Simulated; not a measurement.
# Calculated records

```cif
data_limgof
_symmetry_space_group_name_H-M 'P4/nmm:1'
_symmetry_Int_Tables_number 129
_cell_length_a 2.8870
_cell_length_b 2.8870
_cell_length_c 8.0590
_cell_angle_alpha 90.000
_cell_angle_beta 90.000
_cell_angle_gamma 90.000
_cell_volume 67.17
loop_
_atom_site_label
_atom_site_type_symbol
_atom_site_symmetry_multiplicity
_atom_site_Wyckoff_symbol
_atom_site_fract_x
_atom_site_fract_y
_atom_site_fract_z
_atom_site_occupancy
F1 F 2 c 0.00000 0.50000 0.38379 1
Li1 Li 2 c 0.50000 0.00000 0.37716 1
Mg1 Mg 2 c 0.50000 0.00000 0.87149 1
O1 O 2 c 0.00000 0.50000 0.86791 1
_calc_subject '(MgO)2(LiF)2 [001] superlattice, started as rocksalt type: relaxing the cell for a phonon run'
_calc_method 'DFT LDA, scalar-relativistic, plane waves, PAW'
_calc_program 'unnamed code'
_calc_settings_of_one_run 'cutoff 420 eV, 8×8×4 k-mesh, fixed occupations'
_calc_cost '3 runs, 31 s in all on 4 threads of Arm Neoverse N1, shared host (the runs of this entry)'
_calc_notes 'The structure was built from a prototype and need not be the compound’s stable phase. The starting cell was built on a prototype and not taken from a measurement, so the phase need not exist.'
_calc_space_group_after_relaxation_within_0p01_a 'P4/nmm'
_calc_lattice_constant_a '2.887 Å'
_calc_lattice_constant_b '2.887 Å'
_calc_lattice_constant_c '8.059 Å'
_calc_volume_per_atom '8.40 Å³'
_calc_gap_on_the_k_mesh '5.76 eV'
```

[Logs are printed without paths, hosts, clocks, repeated set-up lines and the standing remarks that a program may print on its own settings, such as how far it seeks lower states.]

[Hosts, paths, dates, database ids (printed as entryN), source tags and the programs' standing remarks are cut or masked in the printed files.]
